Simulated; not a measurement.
Computed results, one entry a study.

```
Surface bands of Si(111)-(1x1)-Bi, T4 site, H below
1.0
     3.83959    0.00000    0.00000
    -1.91979    3.32518    0.00000
     0.00000    0.00000   34.42380
H Si Bi
1 10 1
Direct
  0.00000 0.00000 0.26132
  0.00000 0.00000 0.30502
  0.66667 0.33333 0.32779
  0.66667 0.33333 0.39609
  0.33333 0.66667 0.41886
  0.33333 0.66667 0.48766
  0.00000 0.00000 0.51096
  0.00000 0.00000 0.57972
  0.66667 0.33333 0.60295
  0.66667 0.33333 0.67263
  0.33333 0.66667 0.70003
  0.66667 0.33333 0.76602
# method: plane-wave DFT, PBE, built-in PAW (and 2 further levels or steps)
# program: unnamed code
# settings of one run: cutoff 420 eV, 12×12×1 k-mesh, smearing width 0.05 eV, surface Si(111)-(1x1)-Bi, T4 site, H below
# cost: 5 runs, 8.3 min in all on 4 threads of Intel Xeon Platinum 8559C (Emerald Rapids), shared host (the runs of this entry)
# notes: The program’s warnings: xc potential rough in thin density. The in-plane lattice is held at a typed value, so part of the relaxation answers the strain against the functional’s own lattice constant. Image-potential states are missing at this level, since the potential falls off too fast in the vacuum.
# work function, upper face: 4.18 eV
# work function, lower face: 4.57 eV
# largest split over 2k that stays linear in k: 1.03 eV Å
# surface-weighted level nearest the Fermi level at K: 0.296 eV
# surface-weighted level nearest the Fermi level at M: 0.0197 eV
```

[Logs are printed without paths, hosts, clocks, repeated set-up lines and the standing remarks that a program may print on its own settings, such as how far it seeks lower states.]

[Hosts, paths, dates, database ids (printed as entryN), source tags and the programs' standing remarks are cut or masked in the printed files.]

[Maps of the electrostatic potential energy from the program leave out the sawtooth potential of an applied field or a dipole correction, so their vacuum need not be flat; planar profiles and work functions include it.]
